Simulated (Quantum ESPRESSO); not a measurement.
# Pt(100) under a row of overlayers, part 6 of 12

Which overlayers raise and which lower the work function of Pt(100), and does electronegativity predict it?

Quantum ESPRESSO 7.5; plane-wave DFT, PBE, GBRV ultrasoft pseudopotentials.

So far. Step 9 (Ground state, Cu overlayer): Inside the slab this potential holds the local part of the pseudopotentials, which can be repulsive at the nuclei; only its value in the vacuum has a meaning of its own. Step 10 (Projections on atomic orbitals, Cu overlayer): The atomic orbitals miss 0.2 % of the occupied states; for empty states the projections can miss much more.

**11. Relaxation with pw.x, Ag overlayer**

System of this step: Pt(100), 5 layers, one monolayer of Ag on top sites. The cell holds 6 atoms: 5 Pt and 1 Ag. Cell: a = 2.772 Å, b = 2.772 Å, c = 26.840 Å, α = 90.0°, β = 90.0°, γ = 90.0°. It derives from Pt. Vacuum lies along c.

Input file Ag.relax.in:

```
&control
  prefix = 'Ag.relax'
  outdir = './out'
  pseudo_dir = './pseudo'
  nstep = 40
  forc_conv_thr = 0.001
  calculation = 'relax'
/
&system
  ibrav = 0
  nat = 6
  ntyp = 2
  ecutwfc = 40
  ecutrho = 200
  occupations = 'smearing'
  smearing = 'mv'
  degauss = 0.02
/
&electrons
  conv_thr = 1e-07
  mixing_beta = 0.4
  electron_maxstep = 120
  mixing_mode = 'local-TF'
/
&ions
/
ATOMIC_SPECIES
  Pt  195.0840  pt_pbe_v1.4.uspp.F.UPF
  Ag  107.8682  ag_pbe_v1.4.uspp.F.UPF
CELL_PARAMETERS angstrom
  2.77185858225127 0.00000000000000 0.00000000000000
  0.00000000000000 2.77185858225127 0.00000000000000
  0.00000000000000 0.00000000000000 26.84000000000000
ATOMIC_POSITIONS crystal
  Pt  0.000000000000 0.000000000000 0.309239940387 0 0 0
  Pt  0.500000000000 0.500000000000 0.382265275708 0 0 0
  Pt  0.000000000000 0.000000000000 0.455290611028 0 0 0
  Pt  0.500000000000 0.500000000000 0.528315946349
  Pt  0.000000000000 0.000000000000 0.601341281669
  Ag  0.000000000000 0.000000000000 0.706035767511
K_POINTS automatic
  10 10 1 0 0 0
```

Command:

```sh
> OMP_NUM_THREADS=1 mpirun -n 4 pw.x -nk 4 -in Ag.relax.in > Ag.relax.out
```

Output:

```text
[banner, memory and clock lines left out]
Program PWSCF v.7.5 starts
[...]
Message from routine setup:
[...]
number of electrons       =        99.00
     number of Kohn-Sham states=           60
     kinetic-energy cutoff     =      40.0000  Ry
     charge density cutoff     =     200.0000  Ry
[...]
number of k points=    21  Marzari-Vanderbilt smearing, width (Ry)=  0.0200
[...]
Dense  grid:    66601 G-vectors     FFT dimensions: (  24,  24, 240)
[...]
negative rho (up, down):  9.633E-01 0.000E+00
     Starting wfcs are   73 randomized atomic wfcs
[...]
negative rho (up, down):  9.482E-01 0.000E+00
[...]
estimated scf accuracy    <     175.94633876 Ry
[...]
negative rho (up, down):  9.000E-01 0.000E+00
[...]
estimated scf accuracy    <      12.19077442 Ry
[...]
negative rho (up, down):  8.886E-01 0.000E+00
[...]
estimated scf accuracy    <       0.88067355 Ry
[...]
negative rho (up, down):  8.791E-01 0.000E+00
[...]
estimated scf accuracy    <       1.07144514 Ry
[...]
negative rho (up, down):  8.897E-01 0.000E+00
[...]
estimated scf accuracy    <       0.17292391 Ry
[...]
negative rho (up, down):  9.024E-01 0.000E+00
[...]
estimated scf accuracy    <       0.11914746 Ry
[...]
negative rho (up, down):  9.062E-01 0.000E+00
[...]
estimated scf accuracy    <       0.11323321 Ry
[...]
negative rho (up, down):  9.041E-01 0.000E+00
[...]
estimated scf accuracy    <       0.00340659 Ry
[...]
negative rho (up, down):  8.999E-01 0.000E+00
[...]
estimated scf accuracy    <       0.00069917 Ry
[...]
negative rho (up, down):  8.977E-01 0.000E+00
[...]
estimated scf accuracy    <       0.00198456 Ry
[...]
negative rho (up, down):  8.979E-01 0.000E+00
[...]
estimated scf accuracy    <       0.00006838 Ry
[...]
negative rho (up, down):  8.976E-01 0.000E+00
[...]
estimated scf accuracy    <       0.00000995 Ry
[...]
negative rho (up, down):  8.973E-01 0.000E+00
[...]
estimated scf accuracy    <       0.00000502 Ry
[...]
negative rho (up, down):  8.972E-01 0.000E+00
[...]
estimated scf accuracy    <       0.00000570 Ry
[...]
negative rho (up, down):  8.971E-01 0.000E+00
[...]
estimated scf accuracy    <       0.00000074 Ry
[...]
negative rho (up, down):  8.970E-01 0.000E+00
[...]
estimated scf accuracy    <       0.00000026 Ry
[...]
negative rho (up, down):  8.971E-01 0.000E+00
[...]
the Fermi energy is     6.8253 ev
!    total energy              =   -1348.95351265 Ry
     estimated scf accuracy    <       0.00000010 Ry
     smearing contrib. (-TS)   =       0.00060846 Ry
     internal energy E=F+TS    =   -1348.95412111 Ry
[...]
one-electron contribution =  -10889.44291924 Ry
     hartree contribution      =    5474.81397666 Ry
     xc contribution           =    -313.36031533 Ry
     ewald contribution        =    4379.03513680 Ry
     convergence has been achieved in  17 iterations
     negative rho (up, down):  8.971E-01 0.000E+00
[...]
Total force =     0.026476     Total SCF correction =     0.001319
[...]
negative rho (up, down):  8.995E-01 0.000E+00
[...]
negative rho (up, down):  8.993E-01 0.000E+00
[...]
estimated scf accuracy    <       0.03190183 Ry
[...]
negative rho (up, down):  8.993E-01 0.000E+00
[...]
estimated scf accuracy    <       0.00251661 Ry
[...]
negative rho (up, down):  8.993E-01 0.000E+00
[...]
estimated scf accuracy    <       0.00243392 Ry
[...]
negative rho (up, down):  8.993E-01 0.000E+00
[...]
estimated scf accuracy    <       0.00056880 Ry
[...]
negative rho (up, down):  8.994E-01 0.000E+00
[...]
estimated scf accuracy    <       0.00001660 Ry
[...]
negative rho (up, down):  8.994E-01 0.000E+00
[...]
estimated scf accuracy    <       0.00000143 Ry
[...]
negative rho (up, down):  8.994E-01 0.000E+00
[...]
estimated scf accuracy    <       0.00000038 Ry
[...]
negative rho (up, down):  8.994E-01 0.000E+00
[...]
estimated scf accuracy    <       0.00000015 Ry
[...]
negative rho (up, down):  8.994E-01 0.000E+00
[...]
estimated scf accuracy    <       0.00000010 Ry
[...]
negative rho (up, down):  8.994E-01 0.000E+00
[...]
the Fermi energy is     6.8266 ev
!    total energy              =   -1348.95415933 Ry
     estimated scf accuracy    <       0.00000006 Ry
     smearing contrib. (-TS)   =       0.00055459 Ry
     internal energy E=F+TS    =   -1348.95471392 Ry
[...]
one-electron contribution =  -10889.73453662 Ry
     hartree contribution      =    5474.98665906 Ry
     xc contribution           =    -313.35708459 Ry
     ewald contribution        =    4379.15024823 Ry
     convergence has been achieved in  10 iterations
     negative rho (up, down):  8.994E-01 0.000E+00
[...]
Total force =     0.022572     Total SCF correction =     0.001367
[...]
WARNING: bfgs curvature condition failed, Theta= 0.944
[...]
negative rho (up, down):  9.003E-01 0.000E+00
[...]
negative rho (up, down):  9.001E-01 0.000E+00
[...]
estimated scf accuracy    <       0.03991399 Ry
[...]
negative rho (up, down):  9.001E-01 0.000E+00
[...]
estimated scf accuracy    <       0.00295230 Ry
[...]
negative rho (up, down):  9.001E-01 0.000E+00
[...]
estimated scf accuracy    <       0.00307165 Ry
[...]
negative rho (up, down):  9.002E-01 0.000E+00
[...]
estimated scf accuracy    <       0.00071741 Ry
[...]
negative rho (up, down):  9.003E-01 0.000E+00
[...]
estimated scf accuracy    <       0.00002144 Ry
[...]
negative rho (up, down):  9.003E-01 0.000E+00
[...]
estimated scf accuracy    <       0.00000172 Ry
[...]
negative rho (up, down):  9.002E-01 0.000E+00
[...]
estimated scf accuracy    <       0.00000050 Ry
[...]
negative rho (up, down):  9.002E-01 0.000E+00
[...]
estimated scf accuracy    <       0.00000017 Ry
[...]
negative rho (up, down):  9.002E-01 0.000E+00
[...]
estimated scf accuracy    <       0.00000010 Ry
[...]
negative rho (up, down):  9.003E-01 0.000E+00
[...]
estimated scf accuracy    <       0.00000008 Ry
[...]
negative rho (up, down):  9.003E-01 0.000E+00
[...]
estimated scf accuracy    <          7.5E-09 Ry
[...]
negative rho (up, down):  9.003E-01 0.000E+00
[...]
the Fermi energy is     6.8325 ev
!    total energy              =   -1348.95477943 Ry
     estimated scf accuracy    <          4.4E-09 Ry
     smearing contrib. (-TS)   =       0.00049929 Ry
     internal energy E=F+TS    =   -1348.95527872 Ry
[...]
one-electron contribution =  -10890.28609194 Ry
     hartree contribution      =    5475.28189384 Ry
     xc contribution           =    -313.35380989 Ry
     ewald contribution        =    4379.40272927 Ry
     convergence has been achieved in  12 iterations
     negative rho (up, down):  9.003E-01 0.000E+00
[...]
Total force =     0.018523     Total SCF correction =     0.000291
[...]
negative rho (up, down):  9.001E-01 0.000E+00
[...]
negative rho (up, down):  8.997E-01 0.000E+00
[...]
estimated scf accuracy    <       0.13497598 Ry
[...]
negative rho (up, down):  8.997E-01 0.000E+00
[...]
estimated scf accuracy    <       0.01037567 Ry
[...]
negative rho (up, down):  8.997E-01 0.000E+00
[...]
estimated scf accuracy    <       0.00968750 Ry
[...]
negative rho (up, down):  8.998E-01 0.000E+00
[...]
estimated scf accuracy    <       0.00208228 Ry
[...]
negative rho (up, down):  8.999E-01 0.000E+00
[...]
estimated scf accuracy    <       0.00006272 Ry
[...]
negative rho (up, down):  8.999E-01 0.000E+00
[...]
estimated scf accuracy    <       0.00000470 Ry
[...]
negative rho (up, down):  8.998E-01 0.000E+00
[...]
estimated scf accuracy    <       0.00000242 Ry
[...]
negative rho (up, down):  8.998E-01 0.000E+00
[...]
estimated scf accuracy    <       0.00000053 Ry
[...]
negative rho (up, down):  8.998E-01 0.000E+00
[...]
estimated scf accuracy    <       0.00000036 Ry
[...]
negative rho (up, down):  8.999E-01 0.000E+00
[...]
estimated scf accuracy    <       0.00000064 Ry
[...]
negative rho (up, down):  8.999E-01 0.000E+00
[...]
estimated scf accuracy    <       0.00000003 Ry
[...]
negative rho (up, down):  8.999E-01 0.000E+00
[...]
estimated scf accuracy    <       0.00000002 Ry
[...]
negative rho (up, down):  8.999E-01 0.000E+00
[...]
the Fermi energy is     6.8407 ev
!    total energy              =   -1348.95549708 Ry
     estimated scf accuracy    <          2.6E-09 Ry
     smearing contrib. (-TS)   =       0.00042357 Ry
     internal energy E=F+TS    =   -1348.95592065 Ry
[...]
one-electron contribution =  -10891.45025549 Ry
     hartree contribution      =    5475.89909050 Ry
     xc contribution           =    -313.34930178 Ry
     ewald contribution        =    4379.94454613 Ry
     convergence has been achieved in  13 iterations
     negative rho (up, down):  8.999E-01 0.000E+00
[...]
Total force =     0.012327     Total SCF correction =     0.000204
[...]
negative rho (up, down):  9.036E-01 0.000E+00
[...]
negative rho (up, down):  9.030E-01 0.000E+00
[...]
estimated scf accuracy    <       0.37580886 Ry
[...]
negative rho (up, down):  9.030E-01 0.000E+00
[...]
estimated scf accuracy    <       0.02708157 Ry
[...]
negative rho (up, down):  9.031E-01 0.000E+00
[...]
estimated scf accuracy    <       0.02694743 Ry
[...]
negative rho (up, down):  9.033E-01 0.000E+00
[...]
estimated scf accuracy    <       0.00512077 Ry
[...]
negative rho (up, down):  9.034E-01 0.000E+00
[...]
estimated scf accuracy    <       0.00019259 Ry
[...]
negative rho (up, down):  9.034E-01 0.000E+00
[...]
estimated scf accuracy    <       0.00001171 Ry
[...]
negative rho (up, down):  9.033E-01 0.000E+00
[...]
estimated scf accuracy    <       0.00001183 Ry
[...]
negative rho (up, down):  9.033E-01 0.000E+00
[...]
estimated scf accuracy    <       0.00000140 Ry
[...]
negative rho (up, down):  9.033E-01 0.000E+00
[...]
estimated scf accuracy    <       0.00000088 Ry
[...]
negative rho (up, down):  9.034E-01 0.000E+00
[...]
estimated scf accuracy    <       0.00000292 Ry
[...]
negative rho (up, down):  9.034E-01 0.000E+00
[...]
estimated scf accuracy    <       0.00000007 Ry
[...]
negative rho (up, down):  9.034E-01 0.000E+00
[...]
estimated scf accuracy    <       0.00000004 Ry
[...]
negative rho (up, down):  9.034E-01 0.000E+00
[...]
negative rho (up, down):  9.013E-01 0.000E+00
[...]
negative rho (up, down):  9.013E-01 0.000E+00
[...]
estimated scf accuracy    <       0.00049027 Ry
[...]
negative rho (up, down):  9.013E-01 0.000E+00
[...]
estimated scf accuracy    <       0.00004900 Ry
[...]
negative rho (up, down):  9.014E-01 0.000E+00
[...]
estimated scf accuracy    <       0.00006517 Ry
[...]
negative rho (up, down):  9.014E-01 0.000E+00
[...]
estimated scf accuracy    <       0.00001106 Ry
[...]
negative rho (up, down):  9.014E-01 0.000E+00
[...]
estimated scf accuracy    <       0.00000024 Ry
[...]
negative rho (up, down):  9.014E-01 0.000E+00
[...]
estimated scf accuracy    <       0.00000006 Ry
[...]
negative rho (up, down):  9.014E-01 0.000E+00
[...]
estimated scf accuracy    <       0.00000004 Ry
[...]
negative rho (up, down):  9.014E-01 0.000E+00
[...]
estimated scf accuracy    <       0.00000002 Ry
[...]
negative rho (up, down):  9.014E-01 0.000E+00
[...]
estimated scf accuracy    <          8.3E-09 Ry
[...]
negative rho (up, down):  9.013E-01 0.000E+00
[...]
estimated scf accuracy    <          3.3E-09 Ry
[...]
negative rho (up, down):  9.013E-01 0.000E+00
[...]
estimated scf accuracy    <          1.2E-09 Ry
[...]
negative rho (up, down):  9.013E-01 0.000E+00
[...]
the Fermi energy is     6.8529 ev
!    total energy              =   -1348.95604779 Ry
     estimated scf accuracy    <          6.8E-10 Ry
     smearing contrib. (-TS)   =       0.00033148 Ry
     internal energy E=F+TS    =   -1348.95637927 Ry
[...]
one-electron contribution =  -10883.97445084 Ry
     hartree contribution      =    5472.20996206 Ry
     xc contribution           =    -313.34172643 Ry
     ewald contribution        =    4376.14983594 Ry
     convergence has been achieved in  12 iterations
     negative rho (up, down):  9.013E-01 0.000E+00
[...]
Total force =     0.001913     Total SCF correction =     0.000086
[...]
WARNING: bfgs curvature condition failed, Theta= 0.942
[...]
```

Wall time 9.3 min (4 MPI ranks of Arm Neoverse V2, shared host); peak memory 0.7 GiB.

Relaxation path:

```
step  energy less that of the first step (eV)  largest force (eV/Å)
   1                                   0.0000                0.5789
   2                                  -0.0088                0.4727
   3                                  -0.0172                0.3633
   4                                  -0.0270                0.2013
   5                                  -0.0334                0.1517
   6                                  -0.0339                0.1076
   7                                  -0.0342                0.0561
   8                                  -0.0344                0.0365
   9                                  -0.0345                0.0348
  10                                  -0.0345                0.0332
  11                                  -0.0346                0.0311
  12                                  -0.0347                0.0281
  13                                  -0.0349                0.0229
```

The atoms that moved most (Å):

```csv
atom,dx,dy,dz,length
Pt5,0.000,0.000,0.083,0.083
Pt4,0.000,0.000,0.052,0.052
Ag6,0.000,0.000,-0.033,0.033
```

The relaxation lowers the energy by 6 meV an atom. On the free atoms the largest force ends at 0.023 eV/Å.

This step gave:

| Property | Result |
| --- | --- |
| free energy | -18353.4824 eV |
| Fermi energy | 6.851 eV |

(Continued in part 7 of 12.)

[Logs are printed without paths, hosts, clocks, repeated set-up lines and the standing remarks that a program may print on its own settings, such as how far it seeks lower states.]

[Hosts, paths, dates, database ids (printed as entryN), source tags and the programs' standing remarks are cut or masked in the printed files.]

[Maps of the electrostatic potential energy from the unnamed code leave out the sawtooth potential of an applied field or a dipole correction, so their vacuum need not be flat; planar profiles and work functions include it.]
